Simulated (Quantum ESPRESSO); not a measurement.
**SnTe (Fm-3m): modes at Γ and the response to a field**

Aim: the zone-centre modes of SnTe (Fm-3m).

Method: DFT LDA, scalar-relativistic, plane waves, GBRV ultrasoft pseudopotentials, in Quantum ESPRESSO 7.5.

The database entry behind the starting cell differs from later determinations by our own check (about 0.3 % short), so it need not match the best structure at ambient conditions.

## 1. Starting point

Symmetry: Fm-3m, No. 225, cubic system. The conventional cell has a = 6.302 Å, b = 6.302 Å, c = 6.302 Å, α = 90.00°, β = 90.00°, γ = 90.00°. Nearest to Sn lie 6 Te at 3.15 Å. Nearest to Te lie 6 Sn at 3.15 Å. Farther neighbours and most contacts between anions are not listed.

## 2. A probe with smearing

A cheap run with smearing and empty bands tells whether the crystal has a gap, which decides between fixed occupations and smearing later on.

Contents of probe.in:

```
&control
   calculation = 'scf'
   prefix = 'x'
   outdir = './tmp'
   pseudo_dir = './pseudo'
   tprnfor = .true.
   tstress = .true.
   verbosity = 'high'
/
&system
   ibrav = 0
   nat = 2
   ntyp = 2
   ecutwfc = 40.0
   ecutrho = 240.0
   occupations = 'smearing'
   smearing = 'gaussian'
   degauss = 0.01
/
&electrons
   conv_thr = 1.0d-07
   mixing_beta = 0.7
   electron_maxstep = 100
/
ATOMIC_SPECIES
 Sn    118.7100  Sn.upf
 Te    127.6000  Te.upf
CELL_PARAMETERS angstrom
     0.000000000    3.150850000    3.150850000
     3.150850000    0.000000000    3.150850000
     3.150850000    3.150850000    0.000000000
ATOMIC_POSITIONS crystal
 Sn     0.000000000   0.000000000   0.000000000
 Te     0.500000000   0.500000000   0.500000000
K_POINTS automatic
 6 6 6 0 0 0
```

Command:

```console
$ OMP_NUM_THREADS=1 mpirun -n 4 pw.x -nk 4 -in probe.in > probe.out
```

What it wrote:

```text
[banners, grids, parts of the stress and lines that vanish by symmetry left out]
Program PWSCF v.7.5
     Message from routine setup:
     using ibrav=0 with symmetry is DISCOURAGED, use correct ibrav instead
[...]
kinetic-energy cutoff     =      40.0000  Ry
     charge density cutoff     =     240.0000  Ry
     scf convergence threshold =      1.0E-07
[...]
Exchange-correlation= SLA  PZ   NOGX NOGC
                           (   1   1   0   0   0   0   0)
[...]
48 Sym. Ops., with inversion, found
[...]
(     0          1          0      )
                  (     0          0          1      )
[...]
( -0.0000000  1.0000000  0.0000000 )
                  ( -0.0000000  0.0000000  1.0000000 )
[...]
(     1          0         -1      )
                  (     0          0         -1      )
[...]
(  0.0000000 -1.0000000 -0.0000000 )
[...]
(    -1          1          0      )
                  (     0          1         -1      )
[...]
( -1.0000000  0.0000000 -0.0000000 )
                  ( -0.0000000  1.0000000 -0.0000000 )
[...]
number of k points=    16  Gaussian smearing, width (Ry)=  0.0100
[...]
End of self-consistent calculation
[...]
the Fermi energy is     7.8596 ev
!    total energy              =    -185.47456478 Ry
[...]
convergence has been achieved in  15 iterations
[...]
atom    1 type  1   force =    -0.00000000   -0.00000000    0.00000000
     atom    2 type  2   force =    -0.00000000    0.00000000    0.00000000
[...]
Total force =     0.000000     Total SCF correction =     0.000000
[...]
total   stress  (Ry/bohr**3)                   (kbar)     P=      -18.54
[...]
XML data file, charge density, pseudopotentials, collected wavefunctions

   JOB DONE.
```

Wall time 7.8 s (4 MPI ranks of Arm Neoverse N1, shared host); 31 s of CPU time.

Read from the output:

```
volume per atom   : 31.28 Å³
pressure          : -1.854 GPa
gap on the k-mesh : 0.1535 eV
```

A gap of 0.15 eV on this mesh is too small to trust, so smearing is kept; the start stands at -1.9 GPa.

## 3. Relaxing the cell and atoms

Frequencies change by per cents with a per cent of volume, so the structure is first brought to rest at this level of theory.

Contents of relax.in:

```
&control
   calculation = 'vc-relax'
   prefix = 'x'
   outdir = './tmp'
   pseudo_dir = './pseudo'
   tprnfor = .true.
   tstress = .true.
   forc_conv_thr = 2.0d-05
   etot_conv_thr = 1.0d-07
   nstep = 40
/
&system
   ibrav = 0
   nat = 2
   ntyp = 2
   ecutwfc = 40.0
   ecutrho = 240.0
   occupations = 'smearing'
   smearing = 'gaussian'
   degauss = 0.002
/
&electrons
   conv_thr = 1.0d-11
   mixing_beta = 0.7
   electron_maxstep = 100
/
&ions
/
&cell
   press_conv_thr = 0.2
/
ATOMIC_SPECIES
 Sn    118.7100  Sn.upf
 Te    127.6000  Te.upf
CELL_PARAMETERS angstrom
     0.000000000    3.150850000    3.150850000
     3.150850000    0.000000000    3.150850000
     3.150850000    3.150850000    0.000000000
ATOMIC_POSITIONS crystal
 Sn     0.000000000   0.000000000   0.000000000
 Te     0.500000000   0.500000000   0.500000000
K_POINTS automatic
 8 8 8 0 0 0
```

Command:

```console
$ OMP_NUM_THREADS=1 mpirun -n 4 pw.x -nk 4 -in relax.in > relax.out
```

What it wrote:

```text
[banners, grids, parts of the stress and lines that vanish by symmetry left out]
[banner, memory and clock lines left out]
Program PWSCF v.7.5

[...]
kinetic-energy cutoff     =      40.0000  Ry
     charge density cutoff     =     240.0000  Ry
     scf convergence threshold =      1.0E-11
[...]
energy convergence thresh.=      1.0E-07
     force convergence thresh. =      2.0E-05
     press convergence thresh. =      2.0E-01
     Exchange-correlation= SLA  PZ   NOGX NOGC
                           (   1   1   0   0   0   0   0)
[...]
48 Sym. Ops., with inversion, found
[...]
number of k points=    29  Gaussian smearing, width (Ry)=  0.0020
[...]
End of self-consistent calculation
[...]
the Fermi energy is     7.8624 ev
!    total energy              =    -185.47426342 Ry
[...]
convergence has been achieved in  13 iterations
[...]
atom    1 type  1   force =     0.00000000   -0.00000000   -0.00000000
     atom    2 type  2   force =     0.00000000   -0.00000000    0.00000000
     Total force =     0.000000     Total SCF correction =     0.000000
[...]
total   stress  (Ry/bohr**3)                   (kbar)     P=      -16.57
[...]
number of bfgs steps    =   0
[...]
CELL_PARAMETERS (angstrom)
[...]
ATOMIC_POSITIONS (crystal)
Sn              -0.0000000000        0.0000000000        0.0000000000
Te               0.5000000000        0.5000000000        0.5000000000
[...]
New effective cutoffs (rho, wfc):  240.49   40.22
[...]
End of self-consistent calculation
[...]
the Fermi energy is     7.9867 ev
!    total energy              =    -185.47462108 Ry
[...]
convergence has been achieved in   5 iterations
[...]
atom    1 type  1   force =     0.00000000   -0.00000000   -0.00000000
     atom    2 type  2   force =     0.00000000   -0.00000000   -0.00000000
     Total force =     0.000000     Total SCF correction =     0.000000
[...]
total   stress  (Ry/bohr**3)                   (kbar)     P=      -13.01
[...]
number of bfgs steps    =   1
[...]
CELL_PARAMETERS (angstrom)
[...]
ATOMIC_POSITIONS (crystal)
Sn              -0.0000000000        0.0000000000        0.0000000000
Te               0.5000000000        0.5000000000        0.5000000000
[...]
New effective cutoffs (rho, wfc):  242.54   40.57
[...]
End of self-consistent calculation
[...]
the Fermi energy is     8.1774 ev
!    total energy              =    -185.47498675 Ry
[...]
convergence has been achieved in   8 iterations
[...]
atom    1 type  1   force =    -0.00000000   -0.00000000    0.00000000
     atom    2 type  2   force =     0.00000000    0.00000000   -0.00000000
     Total force =     0.000000     Total SCF correction =     0.000000
[...]
total   stress  (Ry/bohr**3)                   (kbar)     P=       -7.32
[...]
number of bfgs steps    =   2
[...]
CELL_PARAMETERS (angstrom)
[...]
ATOMIC_POSITIONS (crystal)
[...]
New effective cutoffs (rho, wfc):  245.16   41.00
[...]
End of self-consistent calculation
[...]
the Fermi energy is     8.4078 ev
!    total energy              =    -185.47514816 Ry
[...]
convergence has been achieved in   9 iterations
[...]
atom    1 type  1   force =     0.00000000    0.00000000   -0.00000000
     atom    2 type  2   force =    -0.00000000   -0.00000000    0.00000000
     Total force =     0.000000     Total SCF correction =     0.000000
[...]
total   stress  (Ry/bohr**3)                   (kbar)     P=        0.25
[...]
number of bfgs steps    =   3
[...]
CELL_PARAMETERS (angstrom)
[...]
ATOMIC_POSITIONS (crystal)
[...]
New effective cutoffs (rho, wfc):  245.07   40.99
[...]
End of self-consistent calculation
[...]
the Fermi energy is     8.3992 ev
!    total energy              =    -185.47514834 Ry
[...]
convergence has been achieved in   5 iterations
[...]
atom    1 type  1   force =     0.00000000   -0.00000000   -0.00000000
     atom    2 type  2   force =    -0.00000000    0.00000000    0.00000000
     Total force =     0.000000     Total SCF correction =     0.000000
[...]
total   stress  (Ry/bohr**3)                   (kbar)     P=       -0.00
[...]
number of bfgs steps    =   4
[...]
small trust_radius: resetting bfgs history
[...]
CELL_PARAMETERS (angstrom)
[...]
ATOMIC_POSITIONS (crystal)
[...]
New effective cutoffs (rho, wfc):  245.07   40.99
[...]
End of self-consistent calculation
[...]
the Fermi energy is     8.3992 ev
!    total energy              =    -185.47514834 Ry
[...]
convergence has been achieved in   1 iterations
[...]
atom    1 type  1   force =    -0.00000000   -0.00000000    0.00000000
     atom    2 type  2   force =     0.00000000    0.00000000   -0.00000000
     Total force =     0.000000     Total SCF correction =     0.000000
[...]
total   stress  (Ry/bohr**3)                   (kbar)     P=       -0.01
[...]
bfgs converged in   6 scf cycles and   5 bfgs steps
[...]
End of BFGS Geometry Optimization
     Final enthalpy           =    -185.4751483414 Ry
     File ./tmp/x.bfgs deleted, as requested
[...]
CELL_PARAMETERS (angstrom)
[...]
ATOMIC_POSITIONS (crystal)
Sn              -0.0000000000        0.0000000000        0.0000000000
Te               0.5000000000        0.5000000000        0.5000000000
[...]
Final scf calculation at the relaxed structure.
[...]
kinetic-energy cutoff     =      40.0000  Ry
     charge density cutoff     =     240.0000  Ry
     scf convergence threshold =      1.0E-13
[...]
press convergence thresh. =      2.0E-01
     Exchange-correlation= SLA  PZ   NOGX NOGC
                           (   1   1   0   0   0   0   0)
[...]
48 Sym. Ops., with inversion, found
[...]
number of k points=    29  Gaussian smearing, width (Ry)=  0.0020
[...]
c_bands:  1 eigenvalues not converged
     c_bands:  1 eigenvalues not converged
     c_bands:  1 eigenvalues not converged
     c_bands:  1 eigenvalues not converged
     c_bands:  1 eigenvalues not converged
     c_bands:  1 eigenvalues not converged
     c_bands:  1 eigenvalues not converged
[...]
End of self-consistent calculation
[...]
the Fermi energy is     8.3993 ev
!    total energy              =    -185.47505780 Ry
[...]
convergence has been achieved in  14 iterations
[...]
atom    1 type  1   force =     0.00000000    0.00000000    0.00000000
     atom    2 type  2   force =     0.00000000    0.00000000    0.00000000
     Total force =     0.000000     Total SCF correction =     0.000000
[...]
total   stress  (Ry/bohr**3)                   (kbar)     P=        1.12
[...]
XML data file, charge density, pseudopotentials, collected wavefunctions
```

Elapsed: 54 s, on 4 MPI ranks; 3.6 min of CPU time.

Relaxation path:

```
step  energy less that of the first step (eV)  largest force (eV/Å)  pressure (GPa)  volume (Å³)
   1                                   0.0000                0.0000           -1.66        62.56
   2                                  -0.0049                0.0000           -1.30        62.04
   3                                  -0.0098                0.0000           -0.73        61.25
   4                                  -0.0120                0.0000            0.03        60.27
   5                                  -0.0120                0.0000            0.00        60.30
   6                                  -0.0120                0.0000            0.00        60.30
   7                                  -0.0108                0.0000            0.11        60.30
```

```
conventional cell, symmetrised  before  after  change
                         a (Å)   6.302  6.225  -1.2 %
                         b (Å)   6.302  6.225  -1.2 %
                         c (Å)   6.302  6.225  -1.2 %
              volume (Å³/atom)   31.28  30.15  -3.6 %
```

Final coordinates:

```cif
data_structure
_symmetry_space_group_name_H-M 'P 1'
_symmetry_Int_Tables_number 1
_cell_length_a 4.4016
_cell_length_b 4.4016
_cell_length_c 4.4016
_cell_angle_alpha 60.000
_cell_angle_beta 60.000
_cell_angle_gamma 60.000
_cell_volume 60.30
loop_
_atom_site_label
_atom_site_type_symbol
_atom_site_fract_x
_atom_site_fract_y
_atom_site_fract_z
_atom_site_occupancy
Sn1 Sn 0.00000 0.00000 0.00000 1
Te2 Te 0.50000 0.50000 0.50000 1
```

The last row of the table of steps is pw.x's closing run on a basis chosen anew for the final cell, so its energy can jump.

Numbers from this step:

- volume per atom: 30.15 Å³
- pressure: 0.1120 GPa
- gap on the k-mesh: 0.2700 eV

The volume changes by -3.6 % from the cell with which this run began.

## 4. Relaxation

A variable-cell run keeps the plane waves of its start, so its end shows a stress on a fresh basis; a second run from that cell removes it.

relax.in, as its differences from that of step 3:

```diff
@@ -35,5 +35,5 @@
 CELL_PARAMETERS angstrom
-     0.000000000    3.150850000    3.150850000
-     3.150850000    0.000000000    3.150850000
-     3.150850000    3.150850000    0.000000000
+     0.000000000    3.112420342    3.112420342
+     3.112420342    0.000000000    3.112420342
+     3.112420342    3.112420342    0.000000000
 ATOMIC_POSITIONS crystal
```

What it wrote:

```text
[banners, grids, parts of the stress and lines that vanish by symmetry left out]
[banner, memory and clock lines left out]
Program PWSCF v.7.5

[...]
kinetic-energy cutoff     =      40.0000  Ry
     charge density cutoff     =     240.0000  Ry
     scf convergence threshold =      1.0E-11
[...]
energy convergence thresh.=      1.0E-07
     force convergence thresh. =      2.0E-05
     press convergence thresh. =      2.0E-01
     Exchange-correlation= SLA  PZ   NOGX NOGC
                           (   1   1   0   0   0   0   0)
[...]
48 Sym. Ops., with inversion, found
[...]
number of k points=    29  Gaussian smearing, width (Ry)=  0.0020
[...]
End of self-consistent calculation
[...]
the Fermi energy is     8.3993 ev
!    total energy              =    -185.47505780 Ry
[...]
convergence has been achieved in  22 iterations
[...]
atom    1 type  1   force =    -0.00000000   -0.00000000    0.00000000
     atom    2 type  2   force =     0.00000000    0.00000000    0.00000000
     Total force =     0.000000     Total SCF correction =     0.000000
[...]
total   stress  (Ry/bohr**3)                   (kbar)     P=        1.13
[...]
number of bfgs steps    =   0
[...]
CELL_PARAMETERS (angstrom)
[...]
ATOMIC_POSITIONS (crystal)
Sn               0.0000000000        0.0000000000       -0.0000000000
Te               0.5000000000        0.5000000000        0.5000000000
[...]
New effective cutoffs (rho, wfc):  239.56   39.98
[...]
End of self-consistent calculation
[...]
the Fermi energy is     8.3899 ev
!    total energy              =    -185.47505937 Ry
[...]
convergence has been achieved in   4 iterations
[...]
atom    1 type  1   force =     0.00000000   -0.00000000   -0.00000000
     atom    2 type  2   force =    -0.00000000    0.00000000    0.00000000
     Total force =     0.000000     Total SCF correction =     0.000000
[...]
total   stress  (Ry/bohr**3)                   (kbar)     P=        0.83
[...]
number of bfgs steps    =   1
[...]
CELL_PARAMETERS (angstrom)
[...]
ATOMIC_POSITIONS (crystal)
Sn              -0.0000000000       -0.0000000000        0.0000000000
Te               0.5000000000        0.5000000000        0.5000000000
[...]
New effective cutoffs (rho, wfc):  239.46   39.96
[...]
End of self-consistent calculation
[...]
the Fermi energy is     8.3796 ev
!    total energy              =    -185.47506056 Ry
[...]
convergence has been achieved in   5 iterations
[...]
atom    1 type  1   force =     0.00000000    0.00000000    0.00000000
     atom    2 type  2   force =     0.00000000    0.00000000    0.00000000
     Total force =     0.000000     Total SCF correction =     0.000000
[...]
total   stress  (Ry/bohr**3)                   (kbar)     P=        0.52
[...]
number of bfgs steps    =   2
[...]
CELL_PARAMETERS (angstrom)
[...]
ATOMIC_POSITIONS (crystal)
[...]
New effective cutoffs (rho, wfc):  239.31   39.94
[...]
End of self-consistent calculation
[...]
the Fermi energy is     8.3642 ev
!    total energy              =    -185.47506131 Ry
[...]
convergence has been achieved in   5 iterations
[...]
atom    1 type  1   force =    -0.00000000   -0.00000000    0.00000000
     atom    2 type  2   force =    -0.00000000    0.00000000    0.00000000
     Total force =     0.000000     Total SCF correction =     0.000000
[...]
total   stress  (Ry/bohr**3)                   (kbar)     P=        0.05
[...]
number of bfgs steps    =   3
[...]
CELL_PARAMETERS (angstrom)
[...]
ATOMIC_POSITIONS (crystal)
[...]
New effective cutoffs (rho, wfc):  239.29   39.94
[...]
End of self-consistent calculation
[...]
the Fermi energy is     8.3626 ev
!    total energy              =    -185.47506131 Ry
[...]
convergence has been achieved in   4 iterations
[...]
atom    1 type  1   force =     0.00000000    0.00000000   -0.00000000
     atom    2 type  2   force =    -0.00000000   -0.00000000   -0.00000000
     Total force =     0.000000     Total SCF correction =     0.000000
[...]
total   stress  (Ry/bohr**3)                   (kbar)     P=       -0.00
[...]
bfgs converged in   5 scf cycles and   4 bfgs steps
[...]
End of BFGS Geometry Optimization
     Final enthalpy           =    -185.4750613127 Ry
     File ./tmp/x.bfgs deleted, as requested
[...]
CELL_PARAMETERS (angstrom)
[...]
ATOMIC_POSITIONS (crystal)
Sn              -0.0000000000        0.0000000000        0.0000000000
Te               0.5000000000        0.5000000000        0.5000000000
[...]
Final scf calculation at the relaxed structure.
[...]
kinetic-energy cutoff     =      40.0000  Ry
     charge density cutoff     =     240.0000  Ry
     scf convergence threshold =      1.0E-13
[...]
press convergence thresh. =      2.0E-01
     Exchange-correlation= SLA  PZ   NOGX NOGC
                           (   1   1   0   0   0   0   0)
[...]
48 Sym. Ops., with inversion, found
[...]
number of k points=    29  Gaussian smearing, width (Ry)=  0.0020
[...]
c_bands:  1 eigenvalues not converged
     c_bands:  1 eigenvalues not converged
     c_bands:  1 eigenvalues not converged
     c_bands:  1 eigenvalues not converged
     c_bands:  1 eigenvalues not converged
     c_bands:  1 eigenvalues not converged
[...]
End of self-consistent calculation
[...]
the Fermi energy is     8.3626 ev
!    total energy              =    -185.47506361 Ry
[...]
convergence has been achieved in  14 iterations
[...]
atom    1 type  1   force =     0.00000000    0.00000000    0.00000000
     atom    2 type  2   force =     0.00000000    0.00000000    0.00000000
     Total force =     0.000000     Total SCF correction =     0.000000
[...]
total   stress  (Ry/bohr**3)                   (kbar)     P=       -0.05
[...]
XML data file, charge density, pseudopotentials, collected wavefunctions
```

Wall time 49 s (4 MPI ranks).

Little changed from the start: no atom moved by 0.005 Å and no cell edge by 0.1 %.

The last row of the table of steps is pw.x's closing run on a basis chosen anew for the final cell, so its energy can jump.

This step gave:

```
volume per atom   : 30.22 Å³
pressure          : -0.005 GPa
gap on the k-mesh : 0.2627 eV
```

The volume changes by +0.2 % from the cell with which this run began.

## 5. Ground state

Perturbation theory inherits every error of the wavefunctions, so the threshold is set near the limit of the arithmetic. Smearing stays on, as the first look found no gap above 0.3 eV.

Contents of scf.in:

```
&control
   calculation = 'scf'
   prefix = 'x'
   outdir = './tmp'
   pseudo_dir = './pseudo'
   tprnfor = .true.
   tstress = .true.
/
&system
   ibrav = 0
   nat = 2
   ntyp = 2
   ecutwfc = 40.0
   ecutrho = 240.0
   occupations = 'smearing'
   smearing = 'gaussian'
   degauss = 0.002
/
&electrons
   conv_thr = 1.0d-12
   mixing_beta = 0.7
   electron_maxstep = 100
/
ATOMIC_SPECIES
 Sn    118.7100  Sn.upf
 Te    127.6000  Te.upf
CELL_PARAMETERS angstrom
     0.000000000    3.114768796    3.114768796
     3.114768796    0.000000000    3.114768796
     3.114768796    3.114768796    0.000000000
ATOMIC_POSITIONS crystal
 Sn     0.000000000   0.000000000   0.000000000
 Te     0.500000000   0.500000000   0.500000000
K_POINTS automatic
 8 8 8 0 0 0
```

Command:

```console
$ OMP_NUM_THREADS=1 mpirun -n 4 pw.x -nk 4 -in scf.in > scf.out
```

What it wrote:

```text
[banners, grids, parts of the stress and lines that vanish by symmetry left out]
[banner, memory and clock lines left out]
Program PWSCF v.7.5

[...]
kinetic-energy cutoff     =      40.0000  Ry
     charge density cutoff     =     240.0000  Ry
     scf convergence threshold =      1.0E-12
[...]
Exchange-correlation= SLA  PZ   NOGX NOGC
                           (   1   1   0   0   0   0   0)
[...]
48 Sym. Ops., with inversion, found
[...]
number of k points=    29  Gaussian smearing, width (Ry)=  0.0020
[...]
End of self-consistent calculation
[...]
the Fermi energy is     8.3626 ev
!    total energy              =    -185.47506361 Ry
[...]
convergence has been achieved in  23 iterations
[...]
atom    1 type  1   force =     0.00000000    0.00000000   -0.00000000
     atom    2 type  2   force =     0.00000000    0.00000000   -0.00000000
     Total force =     0.000000     Total SCF correction =     0.000000
[...]
total   stress  (Ry/bohr**3)                   (kbar)     P=       -0.06
[...]
XML data file, charge density, pseudopotentials, collected wavefunctions
```

Elapsed: 19 s, on 4 MPI ranks.

Numbers from this step:

```
pressure : -0.006000 GPa
```

The cell stands at -0.0060 GPa, close enough for phonons.

[end of part 1 of 2]

[Host names and launcher messages were left out of these logs when they were recorded.]

[Logs are printed without paths, hosts, clocks, repeated set-up lines and the standing remarks that a program may print on its own settings, such as how far it seeks lower states.]

[Hosts, paths, dates, database ids (printed as entryN), source tags and the programs' standing remarks are cut or masked in the printed files.]
